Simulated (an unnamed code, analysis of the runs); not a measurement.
# Scatterers in a Ag chain started as a zigzag, part 3 of 5

Which defect blocks the current most, and in which spin?

unnamed code; DFT PBE, plane waves, PAW; relaxation of a chain's period (the session's first sound run).

So far. Step 3 (Bands of the perfect wire): At the computed energy nearest the Fermi level there are 2 channels a spin, and the thermal average gives 2.00 G₀. Step 4 (Relaxation of the scattering region, 14 atoms, defect …): The largest force component on a free atom ends at 0.015 eV/Å, under the limit of 0.03. Cd ends nearest to Ag at 2.74 Å, Ag at 2.74 Å, Ag at 2.93 Å and Ag at 2.93 Å.

## Step 5: Transmission between the leads, 14 atoms, defect one Ag replaced by Cd

This step: DFT PBE, plane waves, PAW; transmission of a junction in a chain (unnamed code).

The cell is now read as a scatterer between two semi-infinite leads, named by two sites one period apart. The scattering states in its self-consistent potential are matched to the leads' states at each energy. One point across is taken, as for a wire in vacuum.

Contents of input.yaml:

```yaml
crystal:
  lattice:
    - [9.0, 0.0, 0.0]
    - [0.0, 7.5, 0.0]
    - [0.0, 0.0, 19.1457050376]
  atoms:
    - { symbol: Ag, position: [0.366665248, 0.5, 1.0e-10] }
    - { symbol: Ag, position: [0.633334752, 0.5, 0.0714285711] }
    - { symbol: Ag, position: [0.366665248, 0.5, 0.1428571431] }
    - { symbol: Ag, position: [0.633334752, 0.5, 0.2142857141] }
    - { symbol: Ag, position: [0.366665248, 0.5, 0.2857142861] }
    - { symbol: Ag, position: [0.633334752, 0.5, 0.3571428571] }
    - { symbol: Cd, position: [0.3460565822, 0.5, 0.4286613451] }
    - { symbol: Ag, position: [0.6348716949, 0.5, 0.4988541477] }
    - { symbol: Ag, position: [0.366665248, 0.5, 0.5714285711] }
    - { symbol: Ag, position: [0.633334752, 0.5, 0.6428571431] }
    - { symbol: Ag, position: [0.366665248, 0.5, 0.7142857141] }
    - { symbol: Ag, position: [0.633334752, 0.5, 0.7857142861] }
    - { symbol: Ag, position: [0.366665248, 0.5, 0.8571428571] }
    - { symbol: Ag, position: [0.633334752, 0.5, 0.9285714286] }
kpoints:
  mp_grid: { grid: [1, 1, 7] }
scf:
  occupations: { method: fermi_dirac, width: 0.05 }
hamiltonian:
  xc: pbe
output:
  transmission:
    e_range: [-2, 2]
    de: 0.035
    kmesh: [1, 1]
    reduced_basis: true
    leads: [[12, 0]]
  dos: { projected: true, e_range: [-4, 3] }
  write_potential: true
  write_density: true
  volumetric_format: npy
  elf: true
```

The run is started by

```console
> dft run input.yaml --threads 4 --pin off --max-ram 8192MiB --backend cpu --events-out ev --progress --plain --runs-dir out
```

Numbers of over 12 decimals in the logs are rounded to 6 here.

Output:

```text
[...]
Crystal: 14 atoms, lattice volume = 1292.335 Å³
Basis set: ecut = 420 eV, 25317 PW (Γ)
Bands: 161, of which v1, the nominal top of the filled ones, is band 134 counted from 1 (133 counted from 0)
Symmetry: 2 space group operations
[...]
k-points: 4 of 7 (time reversal used)
[...]
SCF iter   1: F=—  HF=-106918.629674 eV  |F-HF|=—  |Δ(HF+E_count)|=         —  Δρ=1.54e-3  dr2=1.36e-1  ethr=1.77e-3  ⟨swp⟩=6.5  Hψ=2530  notcnv=0  defer=31
[...]
SCF iter   9: F=-106918.622741 eV  HF=-106918.622741 eV  |F-HF|=8.79e-9  |Δ(HF+E_count)|=   6.00e-8  Δρ=1.34e-6  dr2=3.41e-8  ethr=3.75e-11  ⟨swp⟩=14.2  Hψ=2242  notcnv=0
SCF 1 converged in 9 iterations: F = -106918.622741 eV  dr2 = 3.41e-8
[...]
transmission: 25 of 150 steps passed
transmission: 50 of 150 steps passed
[...]
transmission: 150 of 150 steps passed
WARN: The output density's exchange-correlation potential varies sharply where the density is thin. Do not read a vacuum level from v_tot or v_xc, or from such a field of the output density. On a cell that repeats whose density bears no net charge and no dipole along the vacuum's axis use v_es (v_loc + v_h of the components); under efield.dipole_correction with no amplitude use v_es + v_field, which holds any externa [...]
SCF converged after 9 iterations
Free energy (F): -106918.622741 eV
[...]
Internal energy: -106918.564710 eV  (E = F + TS)
E sigma→0 (E₀):  -106918.593726 eV
Entropy (-TS):   -0.058032 eV (-4.145 meV/atom)
Fermi energy:    -0.294129 eV
[...]
--- Band table (eV) ---
  k-point 0: bands = [... 130 lower, -1.8871, -0.8940, -0.3615, -0.2611, 0.4301, 0.4659, 0.8387, 0.9328, ... 23 higher]
  k-point 1: bands = [... 130 lower, -1.7016, -0.8908, -0.4193, -0.1845, 0.0432, 0.6579, 0.8587, 1.1417, ... 23 higher]
  k-point 2: bands = [... 130 lower, -1.4371, -0.8841, -0.4926, -0.3320, -0.0580, 0.4599, 1.2329, 1.4331, ... 23 higher]
  k-point 3: bands = [... 130 lower, -1.1650, -0.8889, -0.6752, -0.5063, 0.0777, 0.2894, 1.4692, 1.4897, ... 23 higher]
--- Transmission ---
  basis      : 595 plane waves across, 25 finite elements along
  points     : 1, standing for a mesh of 1 x 1
[...]
crystal 0  : Ag2, at the sites [12, 0], period 2.7351 Å, over 16.41 Å; its Hamiltonian steps by up to 80.1 meV: too much for a lead, lay more layers or, if its atoms are ordered, name the step of that order
[...]
filled         : 31.6 meV under the level at which it is neutral
    channels       : 2.000000e0 a spin
[...]
junction   : crystal 0 to crystal 0, -0.68 to 15.73 Å
    transmission   : 1.842733e0 a spin
    error estimate : 3.193815e-4 a spin from the reduction of the transverse basis, at the most 1.845862e-3 at 1.815000 eV
    conductance    : 2.1137e14 S/m² at 300 K (2.1136e14 on every other energy)
    error estimate : 0.0 % from the energy spacing and 0.0 % from band edges of the leads and from resonances (wavevectors taken as independent; lower de), 0.0 % from the reduction of the transverse basis, 1.5 % from the steps of its leads' Hamiltonians or their offsets (lay more layers), 0.2 % from the distance to neutral
    resistance     : 3.7522e-4 Ω µm² beyond half of each lead's own
```

The job ended after 59 s (4 threads of Intel Xeon Platinum 8559C (Emerald Rapids), shared host; peak memory 3.6 GiB).

This step gave:

| Quantity | Value |
| --- | --- |
| energy at zero smearing | -106918.5937 eV |
| transmission at the energy nearest the Fermi level, one spin | 1.843 |
| step of the lead's Hamiltonian | 80.1 meV |
| conductance of the junction | 1.841 G₀ |

The transmission, one spin by energy, zero at the Fermi level:

| energy (eV) | transmission, one spin |
| --- | --- |
| -2.000 | 0.888 |
| -1.895 | 0.910 |
| -1.790 | 0.927 |
| -1.685 | 0.940 |
| -1.615 | 0.947 |
| -1.510 | 0.954 |
| -1.405 | 0.960 |
| -1.300 | 0.963 |
| -1.195 | 0.965 |
| -1.090 | 0.965 |
| -0.985 | 0.961 |
| -0.915 | 0.956 |
| -0.810 | 0.936 |
| -0.705 | 0.856 |
| -0.600 | 0.0607 |
| -0.495 | 0.909 |
| -0.390 | 0.986 |
| -0.285 | 0.997 |
| -0.215 | 1.64 |
| -0.110 | 1.81 |
| -0.005 | 1.84 |
| 0.100 | 1.85 |
| 0.205 | 1.86 |
| 0.310 | 1.87 |
| 0.415 | 1.88 |
| 0.485 | 1.89 |
| 0.590 | 1.90 |
| 0.695 | 1.92 |
| 0.800 | 1.93 |
| 0.905 | 1.94 |
| 1.010 | 1.95 |
| 1.115 | 1.96 |
| 1.185 | 1.96 |
| 1.290 | 1.97 |
| 1.395 | 1.97 |
| 1.500 | 1.97 |
| 1.605 | 1.96 |
| 1.710 | 1.94 |
| 1.815 | 1.58 |
| 1.885 | 1.95 |

The open channels of the lead, one spin by energy, zero at the Fermi level:

| energy (eV) | open channels of the lead, one spin |
| --- | --- |
| -2.000 | 1 |
| -1.790 | 1 |
| -1.615 | 1 |
| -1.405 | 1 |
| -1.195 | 1 |
| -0.985 | 1 |
| -0.810 | 1 |
| -0.600 | 1 |
| -0.390 | 1 |
| -0.215 | 2 |
| -0.005 | 2 |
| 0.205 | 2 |
| 0.415 | 2 |
| 0.590 | 2 |
| 0.800 | 2 |
| 1.010 | 2 |
| 1.185 | 2 |
| 1.395 | 2 |
| 1.605 | 2 |
| 1.815 | 2 |

Projected DOS an atom over height of the atomic layer and energy from the Fermi level. Layers: Ag Ag Ag Ag Ag Ag Cd Ag Ag Ag Ag Ag Ag Ag (hydrogen named only where alone); broadened by a Gaussian of 0.15 eV, since few k-points sample the long cell.

Ten even steps from '_' (0.10 states/eV) to '@' (7.93 states/eV), each cell a mean:
```
____________________________
____________________________
____________________________
____________________________
____________________________
____________________________
____________________________
____________________________
__________..__..____________
____________________________
____________________________
____________________________
____________________________
____________________________
____________________________
........__________..........
----::::..--__--..::::------
##**++==--++__++--==++**####
@@@@@@%%%%@@__@@%%%%@@@@@@@@
++**##%%%%%%__%%%%%%##**++++
--------====__++==----------
::::::::====__====::::::::..
```
Columns: height of the atomic layer (Å) from 1.9e-9 to 17.8; rows upwards: energy from the Fermi level (eV) from -3.98 to 1.47.

ELF in the ca plane at fractional y = 0.500, with atoms of Ag and Cd within 0.2 Å of it. It is the smooth field of the valence electrons, not physical close to the nuclei.

Values, 13 rows by 16 columns, each cell a mean:
```
0.01 0.01 0.01 0.01 0.01 0.01 0.01 0.01 0.01 0.01 0.01 0.01 0.01 0.01 0.01 0.01
0.11 0.09 0.10 0.08 0.07 0.09 0.11 0.13 0.15 0.12 0.11 0.08 0.07 0.09 0.10 0.10
0.17 0.15 0.16 0.14 0.14 0.16 0.17 0.18 0.21 0.18 0.17 0.15 0.14 0.15 0.16 0.15
0.23 0.41 0.22 0.28 0.38 0.19 0.35 0.32 0.21 0.40 0.26 0.23 0.40 0.21 0.29 0.37
0.31 0.72 0.29 0.44 0.67 0.22 0.60 0.55 0.24 0.71 0.39 0.33 0.72 0.28 0.46 0.66
0.25 0.50 0.23 0.32 0.46 0.20 0.41 0.38 0.21 0.48 0.28 0.25 0.50 0.23 0.33 0.45
0.22 0.20 0.23 0.21 0.20 0.24 0.20 0.20 0.19 0.21 0.21 0.22 0.21 0.23 0.21 0.20
0.53 0.20 0.55 0.41 0.24 0.61 0.31 0.28 0.46 0.22 0.45 0.51 0.20 0.56 0.39 0.25
0.58 0.21 0.61 0.45 0.26 0.67 0.33 0.36 0.71 0.25 0.49 0.57 0.21 0.62 0.43 0.27
0.27 0.19 0.27 0.23 0.20 0.30 0.24 0.28 0.36 0.27 0.25 0.27 0.19 0.28 0.23 0.20
0.14 0.16 0.13 0.14 0.15 0.14 0.22 0.34 0.30 0.33 0.17 0.14 0.15 0.13 0.14 0.16
0.07 0.08 0.07 0.07 0.07 0.08 0.13 0.29 0.32 0.24 0.10 0.07 0.07 0.07 0.07 0.08
0.00 0.00 0.00 0.00 0.00 0.00 0.01 0.02 0.03 0.01 0.01 0.00 0.00 0.00 0.00 0.00
```
Columns run along c (16.0 Å, from fractional 0.00 to 0.84 of the cell), rows up along a (9.0 Å). Atoms in or near the plane, at fractional coordinates: Ag at (0.00, 0.37), Ag at (0.07, 0.63), Ag at (0.14, 0.37), Ag at (0.21, 0.63), Ag at (0.29, 0.37), Ag at (0.36, 0.63), Cd at (0.43, 0.35), Ag at (0.50, 0.63), Ag at (0.57, 0.37), Ag at (0.64, 0.63), Ag at (0.71, 0.37), Ag at (0.79, 0.63).

Electrostatic potential energy in the ca plane at fractional y = 0.500, with atoms of Ag and Cd within 0.2 Å of it. With pseudopotentials it is smooth inside the atoms' cores, unlike the true potential.

Ten even steps from '0' (-41 eV) to '9' (4 eV), each cell a mean:
```
99999999999999999999999999999999999999999999
99999999999999999999999999999999999999999999
99999999999999999999999999999999999999999999
99999999999999999999999999999999999999999999
99999999999999999999999999999999999999999999
99888899998889999888899998889999988899998889
98644689975347898644589975347898644589985446
86300268851014787300268851014787300258852013
85100158730003786200158740003786200148840002
86200268851014787300268851014787300258852013
98643589975347898643589975347898643579975346
88888888888788888888889988888888888888888888
57899876678998656899887789998656899876678998
13688631247985213689754458985212589741147986
01488510026873000488632236873000388510016873
01488510026873000488531135873000388510026874
23689732258985223688632246885323689742247986
67899876689998767899864468998767899976689998
99999999999999999999988889999999999999999999
99999999999999999999999999999999999999999999
99999999999999999999999999999999999999999999
99999999999999999999999999999999999999999999
99999999999999999999999999999999999999999999
99999999999999999999999999999999999999999999
```
Columns run along c (16.0 Å, from fractional 0.00 to 0.84 of the cell; values clipped at the 3rd and 97th percentile), rows up along a (9.0 Å). Atoms in or near the plane, at fractional coordinates: Ag at (0.00, 0.37), Ag at (0.07, 0.63), Ag at (0.14, 0.37), Ag at (0.21, 0.63), Ag at (0.29, 0.37), Ag at (0.36, 0.63), Cd at (0.43, 0.35), Ag at (0.50, 0.63), Ag at (0.57, 0.37), Ag at (0.64, 0.63), Ag at (0.71, 0.37), Ag at (0.79, 0.63).

Valence density in the ca plane at fractional y = 0.500, with atoms of Ag and Cd within 0.2 Å of it. It is the smooth field of the valence electrons, not physical close to the nuclei.

Ten steps, logarithmic in the rise over the least value, from '0' (0 e/Å³) to '9' (23 e/Å³), each cell a mean:
```
00000000000000000000000000000000000000000000
00000000000000000000000000000000000000000000
00000000000000000000000000000000000000000000
00000000000000000000000000000000000000000000
00000000000000000000000000000000000000000000
00112100011211000112100011211000112100001211
11355311124542111355421124552111355421124553
13688631247875212688631247875212588741147885
14799741258986213799741258986213699852258996
13688631247875212688731247875212588741147885
12355421124553111355421124553111355421124553
11122211112221111122111112221111122211112221
43211134321112343211112211112343211124421112
76311367752124676311245532114676311257752113
98522479963126898521368863126898521479973125
97421479863126898522479973125898521479973125
75311257642114675311368862113676311256652113
32100123321011332111135531111232100123321001
10000001000000010000011110000010000001100000
00000000000000000000000000000000000000000000
00000000000000000000000000000000000000000000
00000000000000000000000000000000000000000000
00000000000000000000000000000000000000000000
00000000000000000000000000000000000000000000
```
Columns run along c (16.0 Å, from fractional 0.00 to 0.84 of the cell), rows up along a (9.0 Å). Atoms in or near the plane, at fractional coordinates: Ag at (0.00, 0.37), Ag at (0.07, 0.63), Ag at (0.14, 0.37), Ag at (0.21, 0.63), Ag at (0.29, 0.37), Ag at (0.36, 0.63), Cd at (0.43, 0.35), Ag at (0.50, 0.63), Ag at (0.57, 0.37), Ag at (0.64, 0.63), Ag at (0.71, 0.37), Ag at (0.79, 0.63).

By hand: the program gives 2.1137 × 10^14 S/m² over the cell's cross-section of 67.50 Å² = 6.750 × 10^-19 m², so one cell conducts 1.427 × 10^-4 S. Divided by G0 = 2e²/h = 7.748 × 10^-5 S this is 1.84 G0, a resistance of 7.01 kΩ.

The conductance is 1.84 G₀, with 2 channels a spin open in the lead. The lead's Hamiltonian steps by 80.1 meV, which the program calls too much for a lead.

## Step 6: Conductance and thermopower from T(E), 14 atoms

This step: Landauer integrals over the computed T(E), interpolated linearly between its energies (analysis of the runs above).

Conductance and thermopower are moments of T(E) over the thermal window; sliding the window along E stands for a gate that leaves T(E) rigid.

Numbers from this step:

- conductance at 300 K, interpolated from T(E): 1.841 G₀
- thermopower at 300 K: -0.7705 μV/K
- Lorenz number over L0: 0.9941

T(E) held rigid; rough near sharp steps of T(E). Conductance at 300 K against shift of the leads' level:

```csv
shift of the leads' level (eV),conductance at 300 K (G₀)
-1.6,0.948
-1.4,0.960
-1.2,0.965
-1.0,0.961
-0.8,0.924
-0.6,0.411
-0.4,0.977
-0.2,1.61
0.0,1.84
0.2,1.86
0.4,1.88
0.6,1.90
0.8,1.93
1.0,1.95
1.2,1.96
1.4,1.97
1.6,1.96
```

T(E) held rigid; rough near sharp steps of T(E). Thermopower at 300 K against shift of the leads' level:

| shift of the leads' level (eV) | thermopower at 300 K (μV/K) |
| --- | --- |
| -1.65 | -0.756 |
| -1.55 | -0.551 |
| -1.40 | -0.317 |
| -1.30 | -0.186 |
| -1.20 | -0.0519 |
| -1.10 | 0.120 |
| -0.95 | 0.693 |
| -0.85 | 2.22 |
| -0.75 | 10.9 |
| -0.65 | 49.7 |
| -0.50 | -33.4 |
| -0.40 | -6.03 |
| -0.30 | -22.7 |
| -0.15 | -7.82 |
| -0.05 | -1.54 |
| 0.05 | -0.439 |
| 0.15 | -0.264 |
| 0.30 | -0.357 |
| 0.40 | -0.451 |
| 0.50 | -0.514 |
| 0.65 | -0.531 |
| 0.75 | -0.495 |
| 0.85 | -0.433 |
| 0.95 | -0.357 |
| 1.10 | -0.234 |
| 1.20 | -0.154 |
| 1.30 | -0.0746 |
| 1.40 | 0.00927 |
| 1.55 | 0.263 |
| 1.65 | 1.57 |

The two levels move by half the bias each and T(E) is held rigid. The current from the zero-bias T(E) by bias:

| bias (V) | current from the zero-bias T(E) (μA) |
| --- | --- |
| 0.000 | 0 |
| 0.100 | 14.3 |
| 0.200 | 28.5 |
| 0.300 | 42.5 |
| 0.400 | 56.3 |
| 0.500 | 69.3 |
| 0.600 | 81.2 |
| 0.700 | 92.5 |
| 0.800 | 104 |
| 0.900 | 115 |
| 1.000 | 125 |
| 1.100 | 135 |
| 1.200 | 144 |
| 1.300 | 154 |
| 1.400 | 164 |
| 1.500 | 175 |
| 1.600 | 186 |
| 1.700 | 197 |
| 1.800 | 208 |
| 1.900 | 219 |
| 2.000 | 230 |

By hand, Mott's formula: S = −(π²k²T/3e) d ln T/dE, and π²k²T/3e = 7.33 μV/K × eV at 300 K. The computed T is 1.83 at -0.075 eV and 1.85 at +0.065 eV, so d ln T/dE ≈ 0.0920 per eV and S ≈ -0.674 μV/K, against -0.770 from the integrals.

The thermopower is -0.770 μV/K. The Lorenz ratio is 0.99, where the Wiedemann-Franz law gives 1. Moving the level by up to 0.1 eV either way gives -3.4 to -0.30 μV/K.

[end of part 3 of 5]

[Logs are printed without paths, hosts, clocks, repeated set-up lines and the standing remarks that a program may print on its own settings, such as how far it seeks lower states.]

[Hosts, paths, dates, database ids (printed as entryN), source tags and the programs' standing remarks are cut or masked in the printed files.]
